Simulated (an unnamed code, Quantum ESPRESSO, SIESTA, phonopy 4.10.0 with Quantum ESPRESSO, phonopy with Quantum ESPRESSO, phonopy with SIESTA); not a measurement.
**Li3V (Pm-3m): converging finite-displacement phonons**

Which setting is enough for the force constants of Li3V (Pm-3m)?

Method: DFT PBEsol, plane waves, GBRV ultrasoft pseudopotentials (first level), in Quantum ESPRESSO 7.5.

The structure was built from a prototype and need not be the compound's stable phase.

## Step 1: The starting structure

It takes space group Pm-3m (No. 221, cubic). The conventional cell has a = 4.191 Å, b = 4.191 Å, c = 4.191 Å, α = 90.00°, β = 90.00°, γ = 90.00°. Nearest to V lie 12 Li at 2.96 Å. Nearest to Li lie 4 V at 2.96 Å and 8 Li at 2.96 Å. Farther neighbours are not listed.

Structure file:

```cif
data_structure
_symmetry_space_group_name_H-M 'P 1'
_symmetry_Int_Tables_number 1
_cell_length_a 4.1914
_cell_length_b 4.1914
_cell_length_c 4.1914
_cell_angle_alpha 90.000
_cell_angle_beta 90.000
_cell_angle_gamma 90.000
_cell_volume 73.63
loop_
_atom_site_label
_atom_site_type_symbol
_atom_site_fract_x
_atom_site_fract_y
_atom_site_fract_z
_atom_site_occupancy
V1 V 0.00000 0.00000 0.00000 1
Li2 Li 0.00000 0.50000 0.50000 1
Li3 Li 0.50000 0.00000 0.50000 1
Li4 Li 0.50000 0.50000 0.00000 1
```

## Step 2: A first look

A cheap run with smearing and empty bands tells whether the crystal has a gap, which sets the smearing width and the k meshes later on.

This step: DFT PBEsol, scalar-relativistic, plane waves, PAW; PAW set soft_1 (unnamed code).

input.yaml reads:

```yaml
crystal:
  lattice:
    - [4.19136548, 0.0, 0.0]
    - [0.0, 4.19136548, 0.0]
    - [0.0, 0.0, 4.19136548]
  atoms:
    - { symbol: V, position: [0.0, 0.0, 0.0] }
    - { symbol: Li, position: [0.0, 0.5, 0.5] }
    - { symbol: Li, position: [0.5, 0.0, 0.5] }
    - { symbol: Li, position: [0.5, 0.5, 0.0] }
kpoints:
  mp_grid: { grid: [4, 4, 4] }
hamiltonian:
  xc: pbesol
  pseudopotentials: { kind: paw, paw: { folder: soft_1 }, xc_functional: pbe }
scf:
  occupations: { method: gaussian, width: 0.1 }
output:
  forces: true
  stress: true
  eigenvalues: true
```

Started as:

```sh
dft run input.yaml --threads 4 --pin off --max-ram 9216MiB --backend cpu --events-out ev --progress --plain --runs-dir out
```

Numbers of over 12 decimals in the logs are rounded to 6 here.

The program printed:

```text
Engine: dft, aarch64-unknown-linux-gnu
Pseudopotentials: kind: paw
Pseudopotential: V, paw, valence charge 13, recommended cutoff 420 eV (normal), soft_1/V.paw
Pseudopotential: Li, paw, valence charge 3, recommended cutoff 420 eV (normal), soft_1/Li.paw
Functional definition: PBEsol
  exchange = pbesol_x
  correlation = pbesol_c
Crystal: 4 atoms, lattice volume = 73.632 Å³
Basis set: ecut = 420 eV, 1419 PW (Γ), exchange–correlation on 60×60×60 points (8 copies of the dense FFT grid, shifted against one another)
Bands: 15, of which v1, the nominal top of the filled ones, is band 11 counted from 1 (10 counted from 0)
Symmetry: 48 space group operations
Space group: Pm-3m (ITA 221), of the structure as read, at distance tolerance 4.2e-5 Å
k-points: 10 of 64
Non-local potential: V, projectors of the file, l = 0: 3, l = 1: 2, l = 2: 3, l = 3: 1
Non-local potential: Li, projectors of the file, l = 0: 3, l = 1: 2, l = 2: 1
[...]
E_smearing   = -0.038368  (= −TS)
  E_closure    = 0.000000  (closes the sum)
  Σ components = -3490.840059   (vs F -3490.840059, Δ=0.00e0)
--- Forces (eV/Å), atoms counted from 1 ---
  atom   1  V     -0.00000000    -0.00000000    -0.00000000
  atom   2  Li     0.00000000     0.00000000    -0.00000000
  atom   3  Li     0.00000000    -0.00000000     0.00000000
  atom   4  Li     0.00000000     0.00000000    -0.00000000
  max |Σ_I F_I| component: 1.34e-29 eV/Å
--- Stress (GPa, compression-positive) ---
       -3.997389       0.000000       0.000000
        0.000000      -3.997389       0.000000
        0.000000       0.000000      -3.997389
  P = ⅓ Tr σ = -3.9974 GPa (-39.974 kbar)
--- Band table (eV; the first three rows and the last of 10) ---
  k-point 0: bands = [... 7 lower, -0.5707, 3.2146, 3.2146, 3.9811, 3.9811, 3.9811, 5.5488, 5.5488]
  k-point 1: bands = [... 7 lower, -0.1492, 2.8851, 3.1821, 3.6580, 3.6580, 3.9980, 4.4257, 6.3850]
  k-point 2: bands = [... 7 lower, 0.6787, 1.7449, 3.1499, 3.4414, 3.4414, 4.0150, 4.2504, 7.8579]
  k-point 9: bands = [... 7 lower, 3.1829, 3.1829, 3.1829, 3.7856, 3.7856, 3.7856, 3.9282, 4.2663]
[key lines of the parts left out:]
SCF converged after 9 iterations
Free energy (F): -3490.840059 eV
Fermi energy:    3.484093 eV
```

Run time: 0.45 s. Hardware: 4 threads of Arm Neoverse V1, shared host; peak memory 0.31 GiB.

Worked out from the results:

| Property | Result |
| --- | --- |
| pressure | -3.997 GPa |
| volume per atom | 18.41 Å³ |
| gap on the k-mesh | 0 eV |

No gap opens on this mesh, so smearing is kept; the start stands at -4.0 GPa.

## Step 3: Relaxing the cell, Quantum ESPRESSO PBEsol

A level has its own equilibrium cell, which is sought here; levels that aren't relaxed below take the first one's cell. Plane waves with GBRV ultrasoft potentials: the basis doesn't move with the atoms and converges with the cutoff.

This step: DFT PBEsol, plane waves, GBRV ultrasoft pseudopotentials (Quantum ESPRESSO 7.5).

relax.py reads:

```python
import os
import numpy as np
from ase.io import read, write
from ase.calculators.espresso import Espresso, EspressoProfile
from ase.constraints import FixSymmetry
from ase.optimize import BFGS
from ase.filters import FrechetCellFilter

def calculator(label):
    return Espresso(profile=EspressoProfile(command='mpirun -n 4 pw.x -nk 4', pseudo_dir=os.path.abspath('pseudo')), directory=label,
                    pseudopotentials={'V': 'V.upf', 'Li': 'Li.upf'}, kpts=(10, 10, 10),
                    input_data=dict(ecutwfc=61.0, ecutrho=366.0, occupations='smearing', smearing='fd', degauss=0.00735, conv_thr=1e-10,
                                    mixing_beta=0.7, electron_maxstep=200, tprnfor=True, tstress=True))

atoms = read('POSCAR')
atoms.set_constraint(FixSymmetry(atoms, symprec=1e-3))
atoms.calc = calculator('relax')
opt = BFGS(FrechetCellFilter(atoms), trajectory='relax.traj')
if not opt.run(fmax=0.002, steps=80):
    raise RuntimeError('relaxation not converged')
print('cell', atoms.cell.cellpar().round(4), 'volume per atom', round(atoms.get_volume() / len(atoms), 4))
```

POSCAR reads:

```
V  Li
 1.0000000000000000
     4.1913654800000000    0.0000000000000000    0.0000000000000000
     0.0000000000000000    4.1913654800000000    0.0000000000000000
     0.0000000000000000    0.0000000000000000    4.1913654800000000
 V   Li 
   1   3
Direct
  0.0000000000000000  0.0000000000000000  0.0000000000000000
  0.0000000000000000  0.5000000000000000  0.5000000000000000
  0.5000000000000000  0.0000000000000000  0.5000000000000000
  0.5000000000000000  0.5000000000000000  0.0000000000000000
```

Started as:

```sh
python relax.py
```

The program printed:

```text
[clock times left out]
Step          Energy          fmax
BFGS:    0    -2555.799964        0.417736
BFGS:    1    -2555.807323        0.406717
BFGS:    2    -2555.930705        0.012440
BFGS:    3    -2555.930825        0.001687
cell [ 3.9869  3.9869  3.9869 90.     90.     90.    ] volume per atom 15.8435
```

Hardware: 4 MPI ranks.

The steps of the relaxation:

| step | energy less that of the first step (eV) | volume (Å³) |
| --- | --- | --- |
| 1 | 0.0000 | 73.63 |
| 2 | -0.0074 | 73.30 |
| 3 | -0.1307 | 63.09 |
| 4 | -0.1309 | 63.37 |

| conventional cell, symmetrised | before | after | change |
| --- | --- | --- | --- |
| a (Å) | 4.191 | 3.987 | -4.9 % |
| b (Å) | 4.191 | 3.987 | -4.9 % |
| c (Å) | 4.191 | 3.987 | -4.9 % |
| volume (Å³/atom) | 18.41 | 15.84 | -13.9 % |

Final coordinates:

```cif
data_structure
_symmetry_space_group_name_H-M 'P 1'
_symmetry_Int_Tables_number 1
_cell_length_a 3.9869
_cell_length_b 3.9869
_cell_length_c 3.9869
_cell_angle_alpha 90.000
_cell_angle_beta 90.000
_cell_angle_gamma 90.000
_cell_volume 63.37
loop_
_atom_site_label
_atom_site_type_symbol
_atom_site_fract_x
_atom_site_fract_y
_atom_site_fract_z
_atom_site_occupancy
V1 V 0.00000 0.00000 0.00000 1
Li2 Li 0.00000 0.50000 0.50000 1
Li3 Li 0.50000 0.00000 0.50000 1
Li4 Li 0.50000 0.50000 0.00000 1
```

Worked out from the results:

```
volume per atom : 15.84 Å³
```

The cutoff is raised for this step, since the stress converges more slowly than the forces and a low one would shrink the cell.

## Step 4: Displaced cells, Quantum ESPRESSO PBEsol (own cell)

At the zone centre all cells move alike, so single atoms of the unit cell are moved, by 0.02 Å along the few directions that symmetry leaves unlike. A plane-wave run of another program serves as the yardstick of the series.

forces.py reads:

```python
import os
import numpy as np
from ase.io import read, write
from ase.calculators.espresso import Espresso, EspressoProfile
from glob import glob

def calculator(label):
    return Espresso(profile=EspressoProfile(command='mpirun -n 4 pw.x -nk 4', pseudo_dir=os.path.abspath('pseudo')), directory=label,
                    pseudopotentials={'V': 'V.upf', 'Li': 'Li.upf'}, kpts=(10, 10, 10),
                    input_data=dict(ecutwfc=45.0, ecutrho=270.0, occupations='smearing', smearing='fd', degauss=0.00735, conv_thr=1e-10,
                                    mixing_beta=0.7, electron_maxstep=200, tprnfor=True, tstress=False))

forces = []
for name in sorted(glob('POSCAR-*')):
    atoms = read(name, format='vasp')
    atoms.calc = calculator(name.replace('POSCAR', 'disp'))
    forces.append(atoms.get_forces())
    print(name, 'energy', round(atoms.get_potential_energy(), 6), 'eV  largest force', round(float(abs(forces[-1]).max()), 5), 'eV/A', flush=True)
np.save('forces.npy', np.array(forces))
```

POSCAR reads:

```
V  Li
 1.0000000000000000
     3.9869185000000007    0.0000000000000000    0.0000000000000000
     0.0000000000000000    3.9869185000000007    0.0000000000000000
     0.0000000000000000    0.0000000000000000    3.9869185000000007
 V   Li 
   1   3
Direct
  0.0000000000000000  0.0000000000000000  0.0000000000000000
  0.0000000000000000  0.5000000000000000  0.5000000000000000
  0.5000000000000000  0.0000000000000000  0.5000000000000000
  0.5000000000000000  0.5000000000000000  0.0000000000000000
```

displace.py reads:

```python
import phonopy
from phonopy.interface.calculator import read_crystal_structure, write_supercells_with_displacements

cell, info = read_crystal_structure('POSCAR', interface_mode='vasp')
ph = phonopy.Phonopy(cell, supercell_matrix=[1, 1, 1], primitive_matrix='P')
ph.generate_displacements(distance=0.02)
write_supercells_with_displacements('vasp', ph.supercell, ph.supercells_with_displacements)
ph.save('phonopy_disp.yaml')
print(len(ph.supercells_with_displacements), 'displaced supercells of', len(ph.supercell), 'atoms')
```

Started as:

```sh
python displace.py
python forces.py
```

The program printed:

```text
POSCAR-001 energy -2555.928129 eV  largest force 0.07464 eV/A
POSCAR-002 energy -2555.928387 eV  largest force 0.04394 eV/A
```

Hardware: 4 MPI ranks.

The largest force components lie between 0.044 and 0.075 eV/Å. The forces are taken at 45 Ry, well under the cutoff of the relaxation, so they carry a larger basis error.

## Step 5: Force constants by phonopy, Quantum ESPRESSO PBEsol (own cell)

Forces over shifts give the constants, symmetry fills in the rest, and the drift of the forces is removed so that the acoustic modes vanish at Γ.

phonons.py reads:

```python
import numpy as np
import phonopy

ph = phonopy.load('phonopy_disp.yaml', produce_fc=False, is_nac=False)
f = np.load('forces.npy')
ph.forces = f - f.mean(axis=1, keepdims=True)
ph.produce_force_constants()
ph.symmetrize_force_constants()
ph.run_qpoints([[0, 0, 0]])
print('THz', np.round(ph.qpoints.frequencies[0], 3))
ph.set_irreps([0, 0, 0], degeneracy_tolerance=0.05)
ph.show_irreps()
```

Started as:

```sh
python phonons.py
```

The program printed:

```text
THz [-0.    -0.    -0.     6.057  6.057  6.057 10.417 10.417 10.417 12.403
 12.403 12.403]

-------------------------------
  Irreducible representations
-------------------------------
q-point: [0. 0. 0.]
Point group: m-3m
Point group at q-point: m-3m

Original rotation matrices:

     1         2         3         4         5         6
 --------  --------  --------  --------  --------  --------
  1  0  0  -1  0  0   0 -1  0   0  1  0  -1  0  0   1  0  0
  0  1  0   0 -1  0   1  0  0  -1  0  0   0 -1  0   0  1  0
  0  0  1   0  0 -1   0  0  1   0  0 -1   0  0  1   0  0 -1

     7         8         9        10        11        12
 --------  --------  --------  --------  --------  --------
  0  1  0   0 -1  0   1  0  0  -1  0  0   0 -1  0   0  1  0
 -1  0  0   1  0  0   0 -1  0   0  1  0  -1  0  0   1  0  0
  0  0  1   0  0 -1   0  0 -1   0  0  1   0  0 -1   0  0  1

    13        14        15        16        17        18
 --------  --------  --------  --------  --------  --------
 -1  0  0   1  0  0   0  1  0   0 -1  0   0  0  1   0  0 -1
  0  1  0   0 -1  0   1  0  0  -1  0  0   1  0  0  -1  0  0
  0  0 -1   0  0  1   0  0 -1   0  0  1   0  1  0   0 -1  0

    19        20        21        22        23        24
 --------  --------  --------  --------  --------  --------
  0  0  1   0  0 -1   0  0  1   0  0 -1   0  0  1   0  0 -1
  0 -1  0   0  1  0  -1  0  0   1  0  0   0  1  0   0 -1  0
  1  0  0  -1  0  0   0 -1  0   0  1  0  -1  0  0   1  0  0

    25        26        27        28        29        30
 --------  --------  --------  --------  --------  --------
  0  0 -1   0  0  1   0  0 -1   0  0  1   0  0 -1   0  0  1
  1  0  0  -1  0  0   0 -1  0   0  1  0  -1  0  0   1  0  0
  0 -1  0   0  1  0  -1  0  0   1  0  0   0  1  0   0 -1  0

    31        32        33        34        35        36
 --------  --------  --------  --------  --------  --------
  0  0 -1   0  0  1   0  1  0   0 -1  0   1  0  0  -1  0  0
[...]
37        38        39        40        41        42
 --------  --------  --------  --------  --------  --------
[...]
43        44        45        46        47        48
 --------  --------  --------  --------  --------  --------
[...]
Transformation matrix:

 1.000  0.000  0.000
 0.000  1.000  0.000
 0.000  0.000  1.000

Rotation matrices after transformation matrix:

     E         i        C4        S4       C4^2       sgh
 --------  --------  --------  --------  --------  --------
[...]
C4        S4       C4^2       sgh       C2        sgd
 --------  --------  --------  --------  --------  --------
[...]
C4^2       sgh       C2        sgd       C3        S6
 --------  --------  --------  --------  --------  --------
[...]
C2        sgd       C3        S6        C4        S4
 --------  --------  --------  --------  --------  --------
[...]
C3        S6        C2        sgd       C3        S6
 --------  --------  --------  --------  --------  --------
[...]
C4        S4        C3        S6        C4        S4
 --------  --------  --------  --------  --------  --------
[...]
0  1  0   0 -1  0   0  0  1   0  0 -1   0  0  1   0  0 -1
  1  0  0  -1  0  0   1  0  0  -1  0  0   0 -1  0   0  1  0

    C3        S6        C2        sgd       C3        S6
 --------  --------  --------  --------  --------  --------
  0 -1  0   0  1  0  -1  0  0   1  0  0   0 -1  0   0  1  0
  0  0  1   0  0 -1   0  0  1   0  0 -1   0  0 -1   0  0  1
 -1  0  0   1  0  0   0  1  0   0 -1  0   1  0  0  -1  0  0

    C2        sgd       C3        S6        C4        S4
 --------  --------  --------  --------  --------  --------
 -1  0  0   1  0  0   0  1  0   0 -1  0   1  0  0  -1  0  0
  0  0 -1   0  0  1   0  0 -1   0  0  1   0  0 -1   0  0  1
  0 -1  0   0  1  0  -1  0  0   1  0  0   0  1  0   0 -1  0

Character table:

  1 (  -0.000): T1u
    ( 3,   0.0) ( 3, 180.0) ( 1,   0.0) ( 1, 180.0) ( 1, 180.0) ( 1,   0.0)
    ( 1,   0.0) ( 1, 180.0) ( 1, 180.0) ( 1,   0.0) ( 1, 180.0) ( 1,   0.0)
    ( 1, 180.0) ( 1,   0.0) ( 1, 180.0) ( 1,   0.0) ( 0,   0.0) ( 0,   0.0)
    ( 1, 180.0) ( 1,   0.0) ( 0,   0.0) ( 0,   0.0) ( 1,   0.0) ( 1, 180.0)
    ( 0,   0.0) ( 0,   0.0) ( 1, 180.0) ( 1,   0.0) ( 0,   0.0) ( 0,   0.0)
    ( 1,   0.0) ( 1, 180.0) ( 0,   0.0) ( 0,   0.0) ( 1,   0.0) ( 1, 180.0)
    ( 0,   0.0) ( 0,   0.0) ( 1, 180.0) ( 1,   0.0) ( 0,   0.0) ( 0,   0.0)
    ( 1, 180.0) ( 1,   0.0) ( 0,   0.0) ( 0,   0.0) ( 1,   0.0) ( 1, 180.0)

  4 (   6.057): T1u
    ( 3,   0.0) ( 3, 180.0) ( 1,   0.0) ( 1, 180.0) ( 1, 180.0) ( 1,   0.0)
    ( 1,   0.0) ( 1, 180.0) ( 1, 180.0) ( 1,   0.0) ( 1, 180.0) ( 1,   0.0)
    ( 1, 180.0) ( 1,   0.0) ( 1, 180.0) ( 1,   0.0) ( 0,   0.0) ( 0,   0.0)
    ( 1, 180.0) ( 1,   0.0) ( 0,   0.0) ( 0,   0.0) ( 1,   0.0) ( 1, 180.0)
    ( 0,   0.0) ( 0,   0.0) ( 1, 180.0) ( 1,   0.0) ( 0,   0.0) ( 0,   0.0)
    ( 1,   0.0) ( 1, 180.0) ( 0,   0.0) ( 0,   0.0) ( 1,   0.0) ( 1, 180.0)
    ( 0,   0.0) ( 0,   0.0) ( 1, 180.0) ( 1,   0.0) ( 0,   0.0) ( 0,   0.0)
    ( 1, 180.0) ( 1,   0.0) ( 0,   0.0) ( 0,   0.0) ( 1,   0.0) ( 1, 180.0)

  7 (  10.417): T2u
[...]
10 (  12.403): T1u
    ( 3,   0.0) ( 3, 180.0) ( 1,   0.0) ( 1, 180.0) ( 1, 180.0) ( 1,   0.0)
    ( 1,   0.0) ( 1, 180.0) ( 1, 180.0) ( 1,   0.0) ( 1, 180.0) ( 1,   0.0)
    ( 1, 180.0) ( 1,   0.0) ( 1, 180.0) ( 1,   0.0) ( 0,   0.0) ( 0,   0.0)
    ( 1, 180.0) ( 1,   0.0) ( 0,   0.0) ( 0,   0.0) ( 1,   0.0) ( 1, 180.0)
    ( 0,   0.0) ( 0,   0.0) ( 1, 180.0) ( 1,   0.0) ( 0,   0.0) ( 0,   0.0)
    ( 1,   0.0) ( 1, 180.0) ( 0,   0.0) ( 0,   0.0) ( 1,   0.0) ( 1, 180.0)
    ( 0,   0.0) ( 0,   0.0) ( 1, 180.0) ( 1,   0.0) ( 0,   0.0) ( 0,   0.0)
    ( 1, 180.0) ( 1,   0.0) ( 0,   0.0) ( 0,   0.0) ( 1,   0.0) ( 1, 180.0)
```

Worked out from the results:

| Property | Result |
| --- | --- |
| highest optical zone-centre mode (no LO-TO term) | 413.7 cm⁻¹ |
| lowest optical zone-centre mode | 202.0 cm⁻¹ |

No LO-TO term; unit eigenvectors of the mass-weighted matrix. The modes at Γ (shares of kinetic energy by element, %):

| mode | frequency (cm⁻¹) | symmetry | V % | Li % |
| --- | --- | --- | --- | --- |
| 1 | 0.0 | T1u | 71 | 29 |
| 2 | 0.0 | T1u | 71 | 29 |
| 3 | 0.0 | T1u | 71 | 29 |
| 4 | 202.0 | T1u | 23 | 77 |
| 5 | 202.0 | T1u | 23 | 77 |
| 6 | 202.0 | T1u | 23 | 77 |
| 7 | 347.5 | T2u | 0 | 100 |
| 8 | 347.5 | T2u | 0 | 100 |
| 9 | 347.5 | T2u | 0 | 100 |
| 10 | 413.7 | T1u | 6 | 94 |
| 11 | 413.7 | T1u | 6 | 94 |
| 12 | 413.7 | T1u | 6 | 94 |

Displacements in mode 6 (202.0 cm⁻¹), the largest set to 1:
```
V1  -0.22  0.00  0.00
Li2  1.00  0.00  0.00
Li3  0.30  0.00  0.00
Li4  0.30  0.00  0.00
```

Displacements in mode 9 (347.5 cm⁻¹), the largest set to 1:
```
V1   0.00  0.00  0.00
Li2  0.00  0.00 -1.00
Li3  0.18  0.00  1.00
Li4 -0.18  0.00  0.00
```

The lowest optical mode at Γ lies at 202 cm⁻¹.

## Step 6: Forces on displaced atoms, smearing 0.1 eV

Smearing blurs the Fermi surface: a wide one hides anomalies, a narrow one needs more k-points. Strictly confined atomic orbitals (DZP) keep the basis small; forces then carry an error of the basis and a ripple from the real-space grid.

This step: DFT PBEsol, numerical atomic orbitals (DZP), PseudoDojo norm-conserving pseudopotentials converted to PSML (SIESTA 5.4.2).

forces.py reads:

```python
import os
import numpy as np
from ase.io import read, write
from ase.units import Rydberg
from ase.calculators.siesta import Siesta
from ase.calculators.siesta.parameters import Species
from glob import glob

def calculator(label):
    return Siesta(label='siesta', directory=label, command='mpirun -n 4 siesta < PREFIX.fdf > PREFIX.out', xc='PBEsol', basis_set='DZP',
                  energy_shift=0.005 * Rydberg, mesh_cutoff=800 * Rydberg, spin='non-polarized', pseudo_path=os.path.abspath('pseudo'), symlink_pseudos=True,
                  species=[Species(symbol=e, basis_set='DZP', pseudopotential=e + '.psml') for e in ['V', 'Li']],
                  fdf_arguments={'kgrid.MonkhorstPack': ['10 0 0 0.0', '0 10 0 0.0', '0 0 10 0.0'], 'SCF.DM.Tolerance': 1e-6, 'MaxSCFIterations': 200, 'SCF.MustConverge': True,
                                 'ElectronicTemperature': '0.1 eV', 'SCF.Mixer.Weight': 0.2, 'SCF.Mixer.History': 8, 'Diag.ParallelOverK': True, 'PAO.Polarization.NonPerturbative': True,
                                 'Grid.CellSampling': ['0.5 0.5 0.0', '0.5 0.0 0.5', '0.0 0.5 0.5']})

forces = []
for name in sorted(glob('POSCAR-*')):
    atoms = read(name, format='vasp')
    atoms.calc = calculator(name.replace('POSCAR', 'disp'))
    forces.append(atoms.get_forces())
    print(name, 'energy', round(atoms.get_potential_energy(), 6), 'eV  largest force', round(float(abs(forces[-1]).max()), 5), 'eV/A', flush=True)
np.save('forces.npy', np.array(forces))
```

POSCAR is that of step 4.

displace.py is that of step 4.

Started as:

```sh
python displace.py
python forces.py
```

The program printed:

```text
POSCAR-001 energy -2585.862587 eV  largest force 0.07431 eV/A
POSCAR-002 energy -2585.862824 eV  largest force 0.04561 eV/A
```

Hardware: 4 MPI ranks.

The largest force components lie between 0.046 and 0.074 eV/Å.

(Part 1 of 3 ends here.)

[Host names and launcher messages were left out of these logs when they were recorded.]

[Logs are printed without paths, hosts, clocks, repeated set-up lines and the standing remarks that a program may print on its own settings, such as how far it seeks lower states.]

[Hosts, paths, dates, database ids (printed as entryN), source tags and the programs' standing remarks are cut or masked in the printed files.]
